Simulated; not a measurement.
# Honeycomb PAs monolayer in a perpendicular field

Aim: how the honeycomb PAs monolayer screens a field along its normal, and what the field does to its bands. A positive field points along +c.

Main program and level: unnamed code; plane-wave DFT, PBE-D3(BJ), built-in PAW (set soft_1); PAW set soft_1.

Most raw output is cut from this account.

**1. The starting structure**

The cell holds 2 atoms: 1 As and 1 P. Cell: a = 3.440 Å, b = 3.440 Å, c = 33.620 Å, α = 90.0°, β = 90.0°, γ = 120.0°. Vacuum lies along c.

**2. Relaxing the slab**

The starting cell is a guess, so the in-plane lattice and the atoms are relaxed first, with the slab cut off from its images along the normal.

The input, input.yaml:

```yaml
crystal:
  lattice:
    - [3.44, 0.0, 0.0]
    - [-1.72, 2.979127389, 0.0]
    - [0.0, 0.0, 33.6200000006]
  atoms:
    - { symbol: As, position: [0.6666666667, 0.3333333333, 0.4803688281] }
    - { symbol: P, position: [0.3333333333, 0.6666666667, 0.5196311719] }
  periodic: [true, true, false]
kpoints:
  mp_grid: { grid: [12, 12, 1] }
hamiltonian:
  xc: pbe
  dispersion: d3bj
  pseudopotentials: { kind: paw, paw: { folder: soft_1 } }
scf:
  occupations: { method: fermi_dirac, width: 0.05 }
  convergence: { dr2_threshold: 1.0e-09 }
relax:
  f_tol: 0.004
  max_steps: 90
  cell: {}
output:
  write_potential: true
  write_density: true
  volumetric_format: npy
```

Run with:

```console
dft run input.yaml --threads 2 --pin off --max-ram 3072MiB --backend cpu --events-out ev --progress --plain --runs-dir out
```

Wall time 15 s (2 threads of Intel Xeon Platinum 8559C (Emerald Rapids), shared host); peak memory 0.54 GiB; 28 s of CPU time.

Step by step:

| step | energy less that of the first step (eV) | largest force component (eV/Å) | volume (Å³) |
| --- | --- | --- | --- |
| 1 | 0.0000 | 0.0067 | 344.54 |
| 2 | -0.0009 | 0.0751 | 342.02 |
| 3 | 0.0002 | 0.1712 | 339.32 |
| 4 | -0.0012 | 0.0010 | 341.23 |
| 5* | -0.0011 | 0.0010 | 341.23 |

Relaxation steps marked * repeat the geometry before them on a plane-wave basis chosen anew for their cell, so energy and pressure can jump there. Relaxation step 3 was tried and not accepted.

Forces are held to the 6 operations that the run works with; a distortion that breaks them can't arise in this run.

| cell as run | before | after | change |
| --- | --- | --- | --- |
| a (Å) | 3.440 | 3.423 | -0.5 % |
| b (Å) | 3.440 | 3.423 | -0.5 % |

Final coordinates:

```xyz
2
Lattice="3.4234 0.0000 0.0000 -1.7117 2.9648 0.0000 0.0000 0.0000 33.6200" Properties=species:S:1:pos:R:3
As    1.7117    0.9883   16.1477
P     0.0000    1.9765   17.4723
```

The lattice constant a goes from 3.440 to 3.423 Å.

**3. Atoms held, field 0**

A sawtooth potential applies the field, turning back in the middle of the vacuum. With the dipole correction the typed value is the field outside the slab. The induced dipole is small, so the SCF threshold is tight.

The cell differs from the one that the last finished run ended in (c 33.620 → 19.325 Å).

The input, input.yaml:

```yaml
crystal:
  lattice:
    - [3.4234057559, 0.0, 0.0]
    - [-1.7117028779, 2.964756352, 0.0]
    - [0.0, 0.0, 19.3246348092]
  atoms:
    - { symbol: As, position: [0.6666666667, 0.3333333333, 0.4657267829] }
    - { symbol: P, position: [0.3333333333, 0.6666666667, 0.5342732171] }
kpoints:
  mp_grid: { grid: [18, 18, 1] }
  band_path:
    path: [[0, 0, 0], [0.5, 0, 0], [0.33333333, 0.33333333, 0], [0, 0, 0]]
    npoints: 16
hamiltonian:
  xc: pbe
  dispersion: d3bj
  pseudopotentials: { kind: paw, paw: { folder: soft_1 } }
scf:
  occupations: { method: fermi_dirac, width: 0.02585 }
  convergence: { dr2_threshold: 1.0e-10 }
efield:
  axis: 3
  dipole_correction: true
  ramp_position: 0.97
  ramp_width: 0.06
  amplitude: 0
output:
  dos: { projected: true, e_range: [-6, 5] }
  write_potential: true
  write_density: true
  volumetric_format: npy
  elf: true
```

Run time: 5.4 s. Hardware: 2 threads; peak memory 0.47 GiB; 10 s of CPU time.

This step gave:

```yaml
gap_on_the_k_mesh: 1.766 eV
dipole_along_the_normal: -0.02812 e·Å
gap_along_the_path: 1.772 eV
smallest_direct_gap_along_the_path: 2.194 eV
step_between_the_vacuum_levels: 0.5013 eV
ionisation_energy_upper_face: 5.952 eV
electron_affinity_upper_face: 4.180 eV
ionisation_energy_lower_face: 5.451 eV
gap_the_smaller_of_path_and_mesh: 1.766 eV
```

Running mean over a fixed 2.7 Å (it still follows the layers) of the planar mean; the ramp of the sawtooth is left out. The electron's electrostatic potential energy less the Fermi level by z:

z (Å), electron's electrostatic potential energy less the Fermi level (eV) and a bar from the least value:
```
      3.0       4.58 #############################
      3.5       4.58 #############################
      4.0       4.58 #############################
      4.5       4.58 #############################
      5.0       4.58 #############################
      5.5       4.56 #############################
      6.0       4.51 ############################
      6.5       4.31 ############################
      7.0       3.51 ##########################
      7.5       2.12 ######################
      8.0       0.65 ##################
      8.5      -1.50 ############
      9.0      -3.97 #####
      9.5      -5.67 
     10.0      -5.25 #
     10.5      -4.00 #####
     11.0      -2.13 ##########
     11.5       0.44 #################
     12.0       3.01 ########################
     12.5       4.53 ############################
     13.0       4.95 ##############################
     13.5       5.05 ##############################
     14.0       5.08 ##############################
     14.5       5.08 ##############################
     15.0       5.08 ##############################
     15.5       5.08 ##############################
     16.0       5.08 ##############################
```

The density of states has structure finer than the step of the table below, so its rows give means over 0.2 eV, whole bins alone (the curve runs from -6 to 2.9 eV). Peaks (eV: height): -4.59: 3.85, -4.51: 3.75, -1.34: 3.26, -1.26: 5.02, -1.18: 6.14, 1.94: 3.42, 2.88: 2.79.

Table of density of states by energy, zero at the Fermi level of the run, which the smearing sets inside the gap; means over each step:

| energy (eV) | density of states (states/eV a cell) |
| --- | --- |
| -5.8 | 0.0119 |
| -5.6 | 0.325 |
| -5.4 | 0.374 |
| -5.2 | 0.399 |
| -5.0 | 0.451 |
| -4.8 | 1.13 |
| -4.6 | 3.20 |
| -4.4 | 1.64 |
| -4.2 | 0.649 |
| -4.0 | 0.824 |
| -3.8 | 0.999 |
| -3.6 | 1.28 |
| -3.4 | 1.61 |
| -3.2 | 1.21 |
| -3.0 | 1.32 |
| -2.8 | 0.865 |
| -2.6 | 0.778 |
| -2.4 | 1.67 |
| -2.2 | 1.73 |
| -2.0 | 1.36 |
| -1.8 | 1.24 |
| -1.6 | 1.28 |
| -1.4 | 1.78 |
| -1.2 | 3.63 |
| -1.0 | 0.219 |
| -0.8 | 0.00899 |
| -0.6 | 0 |
| -0.4 | 0 |
| -0.2 | 0 |
| 0.0 | 0 |
| 0.2 | 0 |
| 0.4 | 0 |
| 0.6 | 0 |
| 0.8 | 0.00408 |
| 1.0 | 0.586 |
| 1.2 | 1.27 |
| 1.4 | 1.33 |
| 1.6 | 1.34 |
| 1.8 | 1.74 |
| 2.0 | 2.05 |
| 2.2 | 1.31 |
| 2.4 | 0.875 |
| 2.6 | 0.781 |
| 2.8 | 1.53 |

Projected DOS per atom over height of the atomic layer and energy from the Fermi level. Layers: As P from below.

Ten even steps from '_' (0.00 states/eV) to '@' (1.46 states/eV), each cell a mean:
```
----
----
++**
====
::::
____
____
____
____
____
%%@@
--==
++**
----
--==
==++
----
::::
%%%%
....
....
____
```
Columns: height of the atomic layer (Å) from 9 to 10.3; rows upwards: energy from the Fermi level (eV) from -5.96 to 2.86.

The electronic bands at the labelled points (eV, zero at the Fermi level of the run, which the smearing sets inside the gap):

| point | band 7 | band 8 | band 9 | band 10 | band 11 | band 12 | band 13 | band 14 |
| --- | --- | --- | --- | --- | --- | --- | --- | --- |
| Γ | -7.66 | -1.44 | -0.87 | -0.87 | 1.98 | 2.90 | 2.90 | 4.09 |
| halfway | -7.63 | -4.42 | -2.13 | -1.17 | 1.12 | 3.87 | 4.01 | 5.05 |
| M | -9.82 | -4.24 | -2.91 | -2.40 | 1.18 | 2.42 | 4.05 | 5.47 |
| halfway | -9.89 | -4.88 | -3.43 | -2.37 | 1.90 | 3.15 | 3.66 | 5.98 |
| K | -10.36 | -5.73 | -2.83 | -2.77 | 1.16 | 4.08 | 4.21 | 7.42 |
| halfway | -7.78 | -4.43 | -3.33 | -1.14 | 2.22 | 3.02 | 4.46 | 5.41 |
| Γ | -7.66 | -1.44 | -0.87 | -0.87 | 1.98 | 2.90 | 2.90 | 4.09 |

Valence density in the ca plane at fractional y = 0.333, with atoms of As within 0.2 Å of it. It is the smooth field of the valence electrons, not physical close to the nuclei.

Ten steps, logarithmic in the rise over the least value, from '0' (0 e/Å³) to '9' (33 e/Å³), each cell a mean:
```
00000000000000000011221110000000000000000000
00000000000000000124652100000000000000000000
00000000000000000137994100000000000000000000
00000000000000000126873100000000000000000000
00000000000000000012332110000000000000000000
00000000000000000001111110000000000000000000
00000000000000000000011111000000000000000000
00000000000000000000011111000000000000000000
00000000000000000000111111000000000000000000
```
Columns run along c (16.0 Å, from fractional 0.09 to 0.91 of the cell), rows up along a (3.4 Å). Atoms in or near the plane, at fractional coordinates: As at (0.47, 0.67).

ELF in the ca plane at fractional y = 0.333, with atoms of As within 0.2 Å of it. It is the smooth field of the valence electrons, not physical close to the nuclei.

Ten even steps from '0' (0.00) to '9' (0.90), each cell a mean:
```
00000000000000247887666654321000000000000000
00000000000002579996335531100000000000000000
00000000000013689984114421000000000000000000
00000000000012589985114431000000000000000000
00000000000001368987556643110000000000000000
00000000000000124676667766542100000000000000
00000000000000000122346778875210000000000000
00000000000000000001235678886310000000000000
00000000000000012345556777764200000000000000
```
Columns run along c (16.0 Å, from fractional 0.09 to 0.91 of the cell), rows up along a (3.4 Å). Atoms in or near the plane, at fractional coordinates: As at (0.47, 0.67).

Electrostatic potential energy in the ca plane at fractional y = 0.333, with atoms of As within 0.2 Å of it. With pseudopotentials it is smooth inside the atoms' cores, unlike the true potential.

Values in eV, 5 rows by 16 columns, each cell a mean:
```
  3   3   3   3   3   2  -4 -12  -7   1   3   3   3   3   3   3
  3   3   3   3   3   2  -8   2 -10   1   3   3   3   3   3   3
  3   3   3   3   3   2  -5 -11  -7   1   3   3   3   3   3   3
  3   3   3   3   3   2   1  -3  -5  -2   2   3   3   3   3   3
  3   3   3   3   3   2   1  -2  -6  -2   2   3   3   3   3   3
```
Columns run along c (16.0 Å, from fractional 0.09 to 0.91 of the cell; values clipped at the 3rd and 97th percentile), rows up along a (3.4 Å). Atoms in or near the plane, at fractional coordinates: As at (0.47, 0.67).

The gap is 1.77 eV, with the valence edge 5.95 eV and the conduction edge 4.18 eV under the upper vacuum level.

**4. Single point, field 0.1 V/Å**

input.yaml, as its differences from that of step 3:

```diff
@@ -23,7 +23,6 @@
   dipole_correction: true
-  ramp_position: 0.97
-  ramp_width: 0.06
-  amplitude: 0
+  ramp_position: 0.9224
+  ramp_width: 0.1552
+  amplitude: 0.1
 output:
-  dos: { projected: true, e_range: [-6, 5] }
   write_potential: true
@@ -31,2 +30 @@
   volumetric_format: npy
-  elf: true
```

It took 5.3 s on 2 threads; peak memory 0.44 GiB; 10 s of CPU time.

The dipole is -0.00632 e·Å, 0.0218 e·Å from its value without field, and the gap 1.765 eV.

**5. Single point, field -0.1 V/Å**

input.yaml, as its differences from that of step 4:

```diff
@@ -25,3 +25,3 @@
   ramp_width: 0.1552
-  amplitude: 0.1
+  amplitude: -0.1
 output:
```

Run time: 5.3 s. Hardware: 2 threads; peak memory 0.43 GiB.

The dipole is -0.0499 e·Å, -0.0218 e·Å from its value without field, and the gap 1.767 eV.

**6. Response, atoms held**

This step: plane-wave DFT, PBE-D3(BJ), built-in PAW (set soft_1); response to a field along the normal, atoms held; PAW set soft_1.

The dipoles give the slope, and the difference of two potentials shows where the field is screened.

This step gave:

```
equivalent conductor thickness p/(ε₀AE) : 3.884 Å
distance between the outer atoms        : 1.325 Å
```

Table of dipole of the cell by applied field:

| applied field (V/Å) | dipole of the cell (e·Å) |
| --- | --- |
| -0.1000 | -0.0499 |
| 0.0000 | -0.0281 |
| 0.1000 | -0.00632 |

Local field over the applied field, running mean. From the potentials at -0.1 and 0.1 V/Å; running mean over 2.5 Å. The local field over applied field by z:

z (Å), local field over applied field and a bar:
```
     4.01      0.999 ##############################
     4.44      0.997 ##############################
     4.72      0.995 ##############################
     5.15      0.988 ##############################
     5.58      0.972 #############################
     6.01      0.940 ############################
     6.30      0.903 ###########################
     6.73      0.814 ########################
     7.16      0.686 ####################
     7.59      0.539 ###############
     7.87      0.438 ############
     8.30      0.288 #######
     8.73      0.158 ###
     9.02      0.097 #
     9.45      0.051 
     9.88      0.056 
    10.31      0.115 ##
    10.59      0.184 ####
    11.02      0.322 #########
    11.45      0.476 #############
    11.74      0.578 #################
    12.17      0.724 #####################
    12.60      0.844 #########################
    13.03      0.923 ############################
    13.31      0.954 #############################
    13.74      0.980 #############################
    14.17      0.991 ##############################
    14.60      0.996 ##############################
    14.89      0.998 ##############################
    15.32      0.999 ##############################
```

Electrons, planar mean, per unit field. Table of induced electron density by z:

| z (Å) | induced electron density (e/Å³ per V/Å) |
| --- | --- |
| 4.01 | 5.3e-6 |
| 4.44 | 1.3e-5 |
| 4.72 | 2.4e-5 |
| 5.15 | 5.9e-5 |
| 5.58 | 1.4e-4 |
| 6.01 | 3.0e-4 |
| 6.30 | 5.0e-4 |
| 6.73 | 0.00103 |
| 7.16 | 0.00196 |
| 7.59 | 0.00309 |
| 7.87 | 0.00341 |
| 8.30 | 0.00207 |
| 8.73 | 8.8e-4 |
| 9.02 | 8.9e-4 |
| 9.45 | 5.9e-4 |
| 9.88 | -7.0e-4 |
| 10.31 | -9.0e-4 |
| 10.59 | -9.0e-4 |
| 11.02 | -0.00260 |
| 11.45 | -0.00346 |
| 11.74 | -0.00292 |
| 12.17 | -0.00171 |
| 12.60 | -8.5e-4 |
| 13.03 | -3.9e-4 |
| 13.31 | -2.3e-4 |
| 13.74 | -9.6e-5 |
| 14.17 | -3.9e-5 |
| 14.60 | -1.5e-5 |
| 14.89 | -8.1e-6 |
| 15.32 | -3.1e-6 |

The smaller of the gaps on the path and on the k-mesh, counted as 0 under 0.03 eV. The gap stays at 1.77 eV for applied field from -0.1 to 0.1 V/Å.

By hand: between -0.1 and 0.1 V/Å the dipole changes by 0.04357 e·Å, a slope of 0.2179 e·Å²/V. A perfect conductor of thickness t has p = ε₀AEt, so t = 180.95 × 0.2179 / 10.150 = 3.88 Å (e/ε₀ = 180.95 V·Å, A in Å²).

The induced dipole is that of a conductor 3.88 Å thick.

**7. Outcome**

```
gap without field                          : 1.77 eV
ionisation energy, upper face              : 5.95 eV
electron affinity, upper face              : 4.18 eV
step between the vacuum levels             : 0.501 eV
equivalent conductor thickness, atoms held : 3.88 Å
```

What this shows: The induced dipole equals that of a perfect conductor 3.88 Å thick, while the outer atoms lie 1.32 Å apart; an out-of-plane ε follows only once a thickness t is chosen, by 1 − 1/ε = 3.88 Å / t. The two faces differ: the vacuum level above lies 0.50 eV higher than the one below. The gap stays within 0.01 eV of 1.77 eV over the fields run, up to 0.1 V/Å in size. Semilocal functionals give gaps that are too small, and excitons are not included. Spin-orbit coupling is left out.

[Logs are printed without paths, hosts, clocks, repeated set-up lines and the standing remarks that a program may print on its own settings, such as how far it seeks lower states.]

[Hosts, paths, dates, database ids (printed as entryN), source tags and the programs' standing remarks are cut or masked in the printed files.]

[Maps of the electrostatic potential energy from the program leave out the sawtooth potential of an applied field or a dipole correction, so their vacuum need not be flat; planar profiles and work functions include it.]

[The density of states shown here was stored with 400 of the rows of the run's finer table, so its peaks can read low, often by over a quarter, or be missed, and its means over a window can be off by a tenth or more.]
